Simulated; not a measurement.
# A ladder of settings on twisted h-SiC/h-AlN monolayer on bilayer, 46.83° (114 atoms), part 3 of 3

One fixed geometry of twisted h-SiC/h-AlN monolayer on bilayer, 46.83° (114 atoms) is solved on a ladder of settings. A setting counts as converged where the r.m.s. difference of forces stays under 1 % of the r.m.s. force.

Kohn-Sham DFT, PBE+D3(BJ), PAW (set soft_2), plane waves.

The cell: 38 Si, 38 C, 19 Al and 19 N. Beside vacuum, support functions can miss their usual error bounds without a warning. Sampling is at Γ alone, for a cell whose shortest periodic width is 12 Å.

So far. Step 8 (Cutoff 350 eV): Forces differ from the reference by 1.8 meV/Å r.m.s., 0.56 % of their size, within a tolerance of 1 %; the energy by +20 meV/atom.

## Step 9: Own harder PAW set (900 eV)

The potentials are swapped, which tests an error that a higher cutoff doesn't remove. The valence count goes from 456 to 608 electrons, so the frozen core changes too. Besides, the cutoff goes from 420 to 900 eV.

This step: Kohn-Sham DFT, PBE+D3(BJ), PAW (dft set), plane waves.

input.yaml reads:

```yaml
crystal:
  lattice:
    - [13.578, 0.0, 0.0]
    - [-6.789, 11.75889, 0.0]
    - [0.0, 0.0, 18.58]
  atoms:
    [... the 114 atom lines of step 2 ...]
kpoints:
  mp_grid: { grid: [1, 1, 1] }
hamiltonian:
  xc: pbe
  dispersion: d3bj
  pseudopotentials: { kind: paw, source: dft }
scf:
  occupations: { method: gaussian, width: 0.025 }
output:
  forces: true
  populations: true
  dos:
    method: { smearing: { sigma: 0.1 } }
    de: 0.1
    projected:
      site_lists:
        Al: [Al]
        C: [C]
        "N": ["N"]
        Si: [Si]
        layer_1: [0, 1, 2, 3, 4, 5, 6, 7, 8, 9, 10, 11, 12, 13, 14, 15, 16, 17, 18, 19, 20, 21, 22, 23, 24, 25, 26, 27, 28, 29, 30, 31, 32, 33, 34, 35, 36, 37]
        layer_2: [38, 39, 40, 41, 42, 43, 44, 45, 46, 47, 48, 49, 50, 51, 52, 53, 54, 55, 56, 57, 58, 59, 60, 61, 62, 63, 64, 65, 66, 67, 68, 69, 70, 71, 72, 73, 74, 75]
        layer_3: [76, 77, 78, 79, 80, 81, 82, 83, 84, 85, 86, 87, 88, 89, 90, 91, 92, 93, 94, 95, 96, 97, 98, 99, 100, 101, 102, 103, 104, 105, 106, 107, 108, 109, 110, 111, 112, 113]
  eigenvalues: true
```

The run is started by

```bash
$ dft run input.yaml --threads 8 --pin off --max-ram 15872MiB --backend cpu --events-out ev --progress --plain --runs-dir out
```

Numbers of over 12 decimals in the logs are rounded to 6 here.

Log:

```text
[...]
Crystal: 114 atoms, lattice volume = 2966.524 Å³
Basis set: ecut = 900 eV, 182035 PW (Γ), exchange–correlation on 270×270×384 points (8 copies of the dense FFT grid, shifted against one another)
Bands: 418, of which v1, the nominal top of the filled ones, is band 304 counted from 1 (303 counted from 0)
Symmetry: 1 space group operations
[...]
k-points: 1
[...]
SCF iter   1: F=—  HF=-87375.180695 eV  |F-HF|=—  |Δ(HF+E_count)|=         —  Δρ=1.19e-1  dr2=5.64e2  ethr=3.10e-3  ⟨swp⟩=8.0  Hψ=2248  notcnv=0  defer=47
[...]
SCF iter  11: F=—  HF=-87210.477814 eV  |F-HF|=—  |Δ(HF+E_count)|=   5.50e-8  Δρ=1.76e-6  dr2=1.02e-7  ethr=1.64e-11  ⟨swp⟩=24.0  Hψ=4051  notcnv=0
SCF iter  12: F=-87210.477814 eV  HF=-87210.477814 eV  |F-HF|=1.15e-8  |Δ(HF+E_count)|=   5.62e-8  Δρ=7.31e-7  dr2=1.99e-8  ethr=1.64e-11  ⟨swp⟩=5.0  Hψ=1299  notcnv=0
SCF 1 converged in 12 iterations: F = -87210.477814 eV  dr2 = 1.99e-8
[...]
SCF converged after 12 iterations
Free energy (F): -87210.477814 eV
[...]
Internal energy: -87210.477814 eV  (E = F + TS)
E sigma→0 (E₀):  -87210.477814 eV
Fermi energy:    1.997138 eV
[...]
Σ components = -87210.477814   (vs F -87210.477814, Δ=0.00e0)
--- Forces (eV/Å), atoms counted from 1 ---
  atom   1  Si    -0.49102857    -0.10378328    -0.00864110
  atom   2  C      0.49061400     0.13629869    -0.17545394
  atom   3  Si     0.15719497    -0.19380785    -0.00927322
  atom   4  C     -0.15307922     0.38484818    -0.12579392
[...]
atom 114  N     -0.46311266    -0.20219290     0.13503635
  max |Σ_I F_I| component: 2.74e-4 eV/Å
--- Band table (eV) ---
[...]
--- Löwdin populations: 114 sites ---
  site symbol       q [e]
     0     Si      2.8638
     1      C      5.0204
     2     Si      2.8707
[...]
113      N      6.0400
  spilling = 0.008185 (of n_electrons = 608.000000)
```

Run time: 1.9 min. Hardware: 8 threads of Arm Neoverse V2, shared host; peak memory 10 GiB.

Keys that differ from the reference: hamiltonian.pseudopotentials.kind = "paw" and hamiltonian.pseudopotentials.source = "dft".

Forces differ from the reference by 0.77 meV/Å r.m.s., 0.24 % of their size. It took 1.9 min and 12 cycles; the reference's time can't be set against it, since the two runs asked for unlike analyses.

## Step 10: Functional revPBE+D3(BJ)

This functional strengthens the gradient correction of exchange, which tends to weaken binding against PBE. Besides, the parameters of the dispersion term change with the functional.

This step: Kohn-Sham DFT, revPBE+D3(BJ), PAW (set soft_2), plane waves.

Changes to input.yaml since step 9:

```diff
@@ -10,5 +10,4 @@
 hamiltonian:
-  xc: pbe
+  xc: revpbe
   dispersion: d3bj
-  pseudopotentials: { kind: paw, source: dft }
 scf:
@@ -19,3 +18,3 @@
   dos:
-    method: { smearing: { sigma: 0.1 } }
+    method: { smearing: { sigma: 0.15 } }
     de: 0.1
```

Log:

```text
[...]
Crystal: 114 atoms, lattice volume = 2966.524 Å³
Basis set: ecut = 420 eV, 57987 PW (Γ), exchange–correlation on 192×192×250 points (8 copies of the dense FFT grid, shifted against one another)
Bands: 342, of which v1, the nominal top of the filled ones, is band 228 counted from 1 (227 counted from 0)
Symmetry: 1 space group operations
[...]
k-points: 1
[...]
SCF iter   1: F=—  HF=-51439.329747 eV  |F-HF|=—  |Δ(HF+E_count)|=         —  Δρ=2.98e-3  dr2=4.37e-1  ethr=1.77e-3  ⟨swp⟩=10.0  Hψ=2142  notcnv=0  defer=57
[...]
SCF iter   8: F=—  HF=-51439.303067 eV  |F-HF|=—  |Δ(HF+E_count)|=   6.54e-7  Δρ=3.37e-6  dr2=3.41e-7  ethr=6.74e-10  ⟨swp⟩=2.0  Hψ=468  notcnv=0  defer=101
SCF iter   9: F=-51439.303068 eV  HF=-51439.303068 eV  |F-HF|=1.79e-8  |Δ(HF+E_count)|=   2.15e-7  Δρ=9.45e-7  dr2=3.39e-8  ethr=2.19e-11  ⟨swp⟩=22.0  Hψ=2542  notcnv=0
SCF 1 converged in 9 iterations: F = -51439.303068 eV  dr2 = 3.39e-8
[...]
SCF converged after 9 iterations
Free energy (F): -51439.303068 eV
[...]
Internal energy: -51439.303068 eV  (E = F + TS)
E sigma→0 (E₀):  -51439.303068 eV
Fermi energy:    1.877930 eV
[...]
Σ components = -51439.303068   (vs F -51439.303068, Δ=0.00e0)
--- Forces (eV/Å), atoms counted from 1 ---
  atom   1  Si    -0.49797897    -0.10337289     0.08543830
  atom   2  C      0.49633448     0.13723717    -0.13907884
  atom   3  Si     0.15883094    -0.19396242     0.08500431
  atom   4  C     -0.15447432     0.38920113    -0.09125375
[...]
atom 114  N     -0.46691725    -0.20495044     0.11509451
  max |Σ_I F_I| component: 5.48e-4 eV/Å
--- Band table (eV) ---
[...]
--- Löwdin populations: 114 sites ---
  site symbol       q [e]
     0     Si      2.8852
     1      C      4.9942
     2     Si      2.8919
[...]
113      N      6.0904
  spilling = 0.011216 (of n_electrons = 456.000000)
```

Wall time 25 s (8 threads); peak memory 3.3 GiB.

Forces differ from the reference by 31 meV/Å r.m.s., 9.5 % of their size; the gap by +0.015 eV.

## Step 11: The ladder side by side

Each row is set against the plane-wave reference (Kohn-Sham DFT, PBE+D3(BJ), PAW (set soft_2), plane waves; r.m.s. force component 0.323 eV/Å). Energies are set beside the reference only for runs with its functional, potentials and electron count. Times are for 8 threads of Arm Neoverse V2, shared host. The reference's time includes ELF and grids, which some other runs skip.

| run | Δ force, r.m.s. (meV/Å) | share of r.m.s. force (%) | Δ energy (meV/atom) | Δ gap (eV) | cycles | time | host memory (GiB) |
| --- | --- | --- | --- | --- | --- | --- | --- |
| reference | - | - | - | - | 9 | 26 s | 3.3 |
| functional r2SCAN+D3(BJ) (500 eV) | 35.8 | 11.1 | - | 0.301 | 9 | 60 s | 7.9 |
| support functions medium | 0.229 | 0.0709 | -2.18 | 1.0e-4 | 15 | 2.7 min | 5.8 |
| rPW86 exchange with PBE correlation+rVV10 | 63.0 | 19.5 | - | 0.0085 | 9 | 39 s | 4.5 |
| isolated slab (cell lengthened by the program) | 7.51 | 2.32 | 0.787 | -0.0275 | 9 | 59 s | 6.2 |
| cutoff 200 eV | 33.4 | 10.3 | 1178 | -0.0857 | 11 | 12 s | 1.3 |
| cutoff 350 eV | 1.81 | 0.560 | 20.2 | -2.0e-4 | 9 | 21 s | 2.7 |
| own harder PAW set (900 eV) | 0.772 | 0.239 | - | -0.003 | 12 | 1.9 min | 10 |
| functional revPBE+D3(BJ) | 30.7 | 9.49 | - | 0.0148 | 9 | 25 s | 3.3 |

## Step 12: The reference in detail

With the settings judged, the reference run is read for its physics.

Length of the force by element:

| element | coordination | atoms | mean length of the force (eV/Å) | spread | least | most |
| --- | --- | --- | --- | --- | --- | --- |
| Al | all | 19 | 0.489 | 0.191 | 0.0831 | 0.860 |
| C | all | 38 | 0.522 | 0.253 | 0.0906 | 1.07 |
| N | all | 19 | 0.516 | 0.195 | 0.165 | 0.958 |
| Si | all | 38 | 0.515 | 0.219 | 0.136 | 1.07 |

Löwdin charges by element (they lack the spilled electrons, 0.045 e an atom on average):

| element | coordination | atoms | mean charge (e) | spread | least | most |
| --- | --- | --- | --- | --- | --- | --- |
| Al | all | 19 | 1.15 | 0.0038 | 1.14 | 1.16 |
| C | all | 38 | -0.992 | 0.0077 | -1.01 | -0.974 |
| N | all | 19 | -1.09 | 0.0034 | -1.10 | -1.08 |
| Si | all | 38 | 1.09 | 0.0168 | 1.06 | 1.12 |

By region:

| region | atoms | mean length of the force (eV/Å) |
| --- | --- | --- |
| layer 1 | 38 | 0.507 |
| layer 2 | 38 | 0.53 |
| layer 3 | 38 | 0.502 |

Density of states as counts of states in windows of 1 eV (from the Fermi level), total and the larger projections:

| from (eV) | to (eV) | total | layer 1 | C p | layer 2 | layer 3 | Si p | N p |
| --- | --- | --- | --- | --- | --- | --- | --- | --- |
| -17 | -16 | 0.0 | 0.0 | 0.0 | 0.0 | 0.0 | 0.0 | 0.0 |
| -16 | -15 | 3.7 | 1.6 | 0.0 | 0.4 | 1.6 | 0.0 | 0.0 |
| -15 | -14 | 28.6 | 10.5 | 0.7 | 4.2 | 13.6 | 2.4 | 0.1 |
| -14 | -13 | 37.3 | 4.9 | 0.8 | 9.6 | 22.6 | 2.9 | 0.1 |
| -13 | -12 | 33.0 | 19.7 | 1.8 | 12.9 | 0.1 | 9.7 | 0.0 |
| -12 | -11 | 11.4 | 0.9 | 0.5 | 10.4 | 0.0 | 3.7 | 0.0 |
| -11 | -9 | 0.0 | 0.0 | 0.0 | 0.0 | 0.0 | 0.0 | 0.0 |
| -9 | -8 | 44.5 | 23.6 | 22.3 | 20.6 | 0.1 | 6.0 | 0.0 |
| -8 | -7 | 3.5 | 0.3 | 1.7 | 3.1 | 0.0 | 0.5 | 0.0 |
| -7 | -6 | 14.9 | 11.8 | 7.7 | 1.8 | 1.1 | 5.2 | 0.7 |
| -6 | -5 | 68.0 | 18.5 | 25.0 | 25.5 | 23.4 | 12.9 | 15.8 |
| -5 | -4 | 43.3 | 17.9 | 19.1 | 11.0 | 14.0 | 8.8 | 10.3 |
| -4 | -3 | 61.6 | 19.2 | 28.9 | 24.2 | 17.5 | 13.8 | 12.5 |
| -3 | -2 | 70.8 | 15.0 | 21.9 | 14.7 | 40.0 | 7.7 | 33.6 |
| -2 | -1 | 35.1 | 5.8 | 15.3 | 11.6 | 16.6 | 2.2 | 15.4 |
| -1 | 0 | 0.4 | 0.1 | 0.2 | 0.2 | 0.2 | 0.0 | 0.2 |
| 0 | 1 | 0.2 | 0.1 | 0.0 | 0.0 | 0.0 | 0.1 | 0.0 |
| 1 | 2 | 34.1 | 17.9 | 5.6 | 11.2 | 2.1 | 22.2 | 0.4 |
| 2 | 3 | 43.3 | 16.4 | 5.7 | 13.6 | 4.6 | 13.3 | 0.7 |
| 3 | 4 | 29.7 | 5.9 | 3.7 | 9.4 | 6.9 | 4.9 | 1.4 |
| 4 | 5 | 82.2 | 20.7 | 10.8 | 14.0 | 27.7 | 12.0 | 3.4 |

The levels nearest the highest filled one (over half full), pooled over k-points and spins:

| level less the highest filled one (eV) | occupation |
| --- | --- |
| -0.105 | 2 |
| -0.0941 | 2 |
| -0.065 | 2 |
| -0.0603 | 2 |
| -0.0178 | 2 |
| 0 | 2 |
| 2.35 | 0 |
| 2.37 | 0 |
| 2.37 | 0 |
| 2.38 | 0 |
| 2.41 | 0 |
| 2.42 | 0 |

Planar average of the electrostatic potential energy along the normal, with the Fermi level as zero, after a running mean with a triangular window 4 Å wide at its base:

| height (Å) | potential energy (eV) |
| --- | --- |
| 0.0 | 3.76 |
| 0.6 | 3.73 |
| 1.0 | 3.71 |
| 1.6 | 3.69 |
| 2.1 | 3.66 |
| 2.7 | 3.59 |
| 3.1 | 3.45 |
| 3.7 | 2.66 |
| 4.2 | 0.98 |
| 4.8 | -2.63 |
| 5.2 | -5.53 |
| 5.8 | -8.35 |
| 6.4 | -7.86 |
| 6.8 | -5.94 |
| 7.4 | -4.22 |
| 7.9 | -4.32 |
| 8.5 | -6.23 |
| 8.9 | -7.92 |
| 9.5 | -7.65 |
| 10.0 | -5.57 |
| 10.6 | -2.73 |
| 11.0 | -1.66 |
| 11.6 | -2.28 |
| 12.0 | -3.65 |
| 12.6 | -4.51 |
| 13.2 | -3.08 |
| 13.7 | -1.15 |
| 14.3 | 1.46 |
| 14.7 | 2.87 |
| 15.3 | 3.68 |
| 15.8 | 3.82 |
| 16.4 | 3.85 |
| 16.8 | 3.84 |
| 17.4 | 3.81 |
| 17.8 | 3.79 |
| 18.4 | 3.77 |

ELF in the ca plane at fractional y = 0.017, with atoms of C and Si and Al and N within 0.2 Å of it. It is the smooth field of the valence electrons, not physical close to the nuclei.

Ten even steps from '0' (0.00) to '9' (0.89), each cell a mean:
```
00000000000122221016877862012333110000000000
00000000001356665103566530147888631000000000
00000000002465456300111100268548753100000000
00000000001354344201233210168779752100000000
00000000002468886214788741147888631000000000
00000000013578886215899862121001210000000000
00000000013689998313444541121001210000000000
00000000002578886202555530023444210000000000
00000000001244443103677641012332100000000000
00000000001356664115899862001111000000000000
00000000012578886215888861024555310000000000
00000000013689998313444431158999742000000000
00000000002467875114788741158998642000000000
00000000000112221015877861036776421000000000
00000000000012221016888872012222110000000000
00000000001245653114788751035555420000000000
00000000002465455201222210168999742000000000
00000000002453234300000000168998642000000000
00000000013588887301233210147887531000000000
00000000014688898313422441023223210000000000
00000000024685167313333342122002210000000000
00000000013577776215777762124334310000000000
00000000000234442016999972012332100000000000
00000000000000000027844872000000000000000000
```
Columns run along c (18.6 Å), rows up along a (13.6 Å). Atoms in or near the plane, at fractional coordinates: C at (0.32, 0.14), C at (0.49, 0.00), Si at (0.49, 0.14), Al at (0.68, 0.76), N at (0.68, 0.88).

Valence density in the ca plane at fractional y = 0.017, with atoms of C and Si and Al and N within 0.2 Å of it. It is the smooth field of the valence electrons, not physical close to the nuclei.

Ten steps, logarithmic in the rise over the least value, from '0' (0.0 e/Å³) to '9' (3.1 e/Å³), each cell a mean:
```
00000000000123432224687642123443210000000000
00000000001245554223455431235776310000000000
00000000001345554322333321247998520000000000
00000000001245554222344321247997420000000000
00000000001245654223566532235665310000000000
00000000001356764324566542223333210000000000
00000000001357775323455432223333210000000000
00000000001346664223455431123443210000000000
00000000001234543223566531123333210000000000
00000000001245553224577532112332110000000000
00000000001356764324566542124554210000000000
00000000001357775323455432236776320000000000
00000000001245654223566532236776420000000000
00000000000123432224677642134564310000000000
00000000000123332224688642123443210000000000
00000000001235543223566532124554310000000000
00000000001345554222344321235776320000000000
00000000001344344312233211236886420000000000
00000000001356664322344321135665310000000000
00000000001357875323444432223443210000000000
00000000001368885323433442223333210000000000
00000000001357775324566542224444210000000000
00000000000234543224677642123443210000000000
00000000000122322124788742112222100000000000
```
Columns run along c (18.6 Å), rows up along a (13.6 Å). Atoms in or near the plane, at fractional coordinates: C at (0.32, 0.14), C at (0.49, 0.00), Si at (0.49, 0.14), Al at (0.68, 0.76), N at (0.68, 0.88).

Mean Löwdin charges: Al +1.15, C -0.99, N -1.09, Si +1.09 e (they miss 1.1 % of the electrons, so they add up to more than the cell's charge). The potential slopes across the vacuum by 0.044 eV/Å: the slab bears a dipole, and with periodic images along the normal there is no flat vacuum level to read.

## Step 13: Structure statistics

These statistics describe the geometry on which the runs were made.

Normalised to the volume that the atoms fill. g(r), total and by pair (bins of 0.2 Å):

| r (Å) | total | C-C | C-Si | C-Al | C-N | Si-Si | Si-Al |
| --- | --- | --- | --- | --- | --- | --- | --- |
| 1.70 | 2.35 | 0.00 | 7.35 | 0.00 | 0.00 | 0.00 | 0.00 |
| 1.90 | 2.10 | 0.00 | 6.05 | 0.00 | 0.00 | 0.00 | 0.00 |
| 2.10 | 0.00 | 0.00 | 0.00 | 0.00 | 0.00 | 0.00 | 0.00 |
| 2.30 | 0.00 | 0.00 | 0.00 | 0.00 | 0.00 | 0.00 | 0.00 |
| 2.50 | 0.00 | 0.00 | 0.00 | 0.00 | 0.00 | 0.00 | 0.00 |
| 2.70 | 0.00 | 0.00 | 0.00 | 0.00 | 0.00 | 0.00 | 0.00 |
| 2.90 | 0.00 | 0.00 | 0.00 | 0.00 | 0.00 | 0.00 | 0.00 |
| 3.10 | 3.07 | 8.91 | 0.45 | 0.00 | 0.00 | 8.88 | 0.00 |
| 3.30 | 0.07 | 0.00 | 0.26 | 0.00 | 0.00 | 0.00 | 0.07 |
| 3.50 | 0.97 | 0.00 | 2.02 | 0.74 | 0.74 | 0.00 | 0.68 |
| 3.70 | 1.75 | 3.23 | 2.94 | 0.50 | 0.49 | 3.21 | 0.49 |
| 3.90 | 0.22 | 0.00 | 0.00 | 0.45 | 0.46 | 0.00 | 0.45 |
| 4.10 | 0.23 | 0.00 | 0.00 | 0.60 | 0.59 | 0.00 | 0.55 |
| 4.30 | 0.23 | 0.00 | 0.00 | 0.45 | 0.45 | 0.00 | 0.50 |
| 4.50 | 0.72 | 0.00 | 2.17 | 0.57 | 0.57 | 0.00 | 0.57 |
| 4.70 | 1.68 | 0.77 | 4.05 | 0.44 | 0.44 | 0.43 | 0.51 |
| 4.90 | 0.63 | 1.11 | 0.70 | 0.53 | 0.44 | 1.44 | 0.53 |
| 5.10 | 0.16 | 0.00 | 0.00 | 0.32 | 0.32 | 0.00 | 0.26 |
| 5.30 | 0.86 | 1.95 | 0.00 | 0.48 | 0.57 | 1.97 | 0.49 |
| 5.50 | 0.51 | 1.03 | 0.00 | 0.33 | 0.33 | 1.00 | 0.33 |
| 5.70 | 1.05 | 2.64 | 1.31 | 0.35 | 0.35 | 2.64 | 0.35 |
| 5.90 | 0.14 | 0.00 | 0.00 | 0.40 | 0.40 | 0.00 | 0.40 |
| 6.10 | 0.19 | 0.04 | 0.00 | 0.37 | 0.33 | 0.00 | 0.37 |
| 6.30 | 1.14 | 2.19 | 1.10 | 0.40 | 0.42 | 2.23 | 0.36 |
| 6.50 | 0.81 | 0.00 | 2.06 | 0.22 | 0.27 | 0.00 | 0.31 |
| 6.70 | 0.31 | 0.00 | 0.00 | 0.71 | 0.64 | 0.00 | 0.63 |
| 6.90 | 0.39 | 0.00 | 0.49 | 0.71 | 0.67 | 0.00 | 0.69 |
| 7.10 | 0.55 | 0.07 | 1.02 | 0.47 | 0.54 | 0.06 | 0.53 |

Bonds by pair of elements; cutoffs follow the first minimum of g(r), held within bounds set by covalent radii, and pairs that aren't listed don't count as bonded (cutoffs were set anew for this text, so counts can differ from the run's own analysis):

| pair A-B | cutoff (Å) | bonds | mean length (Å) | spread (Å) | shortest (Å) | B about A | A about B |
| --- | --- | --- | --- | --- | --- | --- | --- |
| C-Si | 2.23 | 114 | 1.80 | 0.014 | 1.76 | 3 | 3 |
| Al-N | 2.23 | 57 | 1.80 | 0.013 | 1.77 | 3 | 3 |

How many atoms have how many bonded neighbours:

| element | mean | 3 |
| --- | --- | --- |
| Al | 3 | 19 |
| C | 3 | 38 |
| N | 3 | 19 |
| Si | 3 | 38 |

With the cutoffs above, all Al atoms have 3, all C atoms have 3, all N atoms have 3 and all Si atoms have 3 bonded neighbours.

Local excerpt of 11 atoms (numbers count through the whole input) about Si71, which bears the longest force; x, y, z are measured from there.

| atom | x | y | z | distance (Å) | bonds | Löwdin charge (e) | Fx | Fy | Fz (eV/Å) |
| --- | --- | --- | --- | --- | --- | --- | --- | --- | --- |
| Si71 | 0.00 | 0.00 | 0.00 | 0.00 | 3 | 1.07 | -0.65 | -0.84 | -0.07 |
| C44 | 0.70 | 1.62 | 0.00 | 1.77 | 3 | -1.00 | -0.09 | 1.00 | 0.10 |
| C72 | 1.05 | -1.47 | 0.00 | 1.81 | 3 | -0.99 | -0.28 | 0.48 | 0.08 |
| C66 | -1.81 | -0.20 | -0.01 | 1.82 | 3 | -0.97 | 0.03 | -0.33 | 0.14 |
| Si41 | 2.47 | 1.86 | -0.01 | 3.09 | 3 | 1.09 | 0.34 | -0.10 | 0.11 |
| Si39 | 2.83 | -1.25 | 0.01 | 3.09 | 3 | 1.07 | 0.41 | 0.29 | -0.12 |
| Si43 | -0.38 | 3.08 | 0.01 | 3.10 | 3 | 1.07 | -0.04 | -0.07 | -0.11 |
| Si69 | 0.34 | -3.11 | -0.01 | 3.13 | 3 | 1.08 | -0.49 | -0.04 | -0.04 |
| Si65 | -2.89 | 1.24 | -0.01 | 3.15 | 3 | 1.07 | 0.22 | -0.41 | 0.00 |
| Si63 | -2.53 | -1.87 | 0.01 | 3.15 | 3 | 1.06 | 0.32 | 0.37 | -0.16 |
| C6 | -0.02 | -0.01 | -3.20 | 3.20 | 3 | -0.98 | 0.01 | 0.04 | -0.09 |

The column of bonds counts only the pairs C-Si within 2.23 Å, Al-N within 2.23 Å; other neighbours, such as metal atoms beside each other in a compound, aren't counted, and periodic images can show an atom twice.

## Step 14: Outcome

```yaml
free_energy_per_atom: -449.4360 eV/atom
r_m_s_force_component: 0.3231 eV/Å
spacing_of_highest_filled_and_lowest_empty_level: 2.353 eV
wall_time_of_the_9_dft_runs: 8.6 min
```

What this shows: Tightening the reference moves its forces by 2.3 % with cutting off the images along the normal, so it isn't converged in the treatment of images. No finished run tests a higher cutoff or a denser k-mesh on its own, so convergence there is open. Of the other numerical variants, support functions medium (0.071 %) and cutoff 350 eV (0.56 %) stay within 1 % of the reference; cutoff 200 eV (10 %) lies over 1 %. Among the changes of functional, dispersion, potentials or spin set against this reference, rPW86 exchange with PBE correlation+rVV10 moves the forces most, by 63 meV/Å r.m.s. (19 %). At 114 atoms the run with support functions medium takes roughly 6.2 times the time of plane waves (whose run also made extra analyses, so the like-for-like ratio is larger), in 15 SCF cycles against 9. Differences between support functions and plane waves include what basis error the plane-wave run still has.

In the run with isolated slab (cell lengthened by the program): the potential stands 5.16 eV above the highest filled level over the upper face and 4.70 eV under the lower one, a reading of the ionisation potential at this level on the run's k-points; the difference is the slab's dipole. In the reference run: the highest filled and lowest empty levels differ by 2.35 eV at Γ alone; the mesh holds the band edges only if they fold onto it, so the gap at this level can be narrower or closed, while semilocal functionals tend to narrow gaps against experiment. With the cutoffs above, all Al atoms have 3, all C atoms have 3, all N atoms have 3 and all Si atoms have 3 bonded neighbours.

**Limits.** The geometry was built by rule, was displaced at random and isn't relaxed at this level: its force components are 0.32 eV/Å r.m.s. The slab bears a dipole and has periodic images along its normal, so a spurious field crosses the vacuum.

[Logs are printed without paths, hosts, clocks, repeated set-up lines and the standing remarks that a program may print on its own settings, such as how far it seeks lower states.]

[Hosts, paths, dates, database ids (printed as entryN), source tags and the programs' standing remarks are cut or masked in the printed files.]
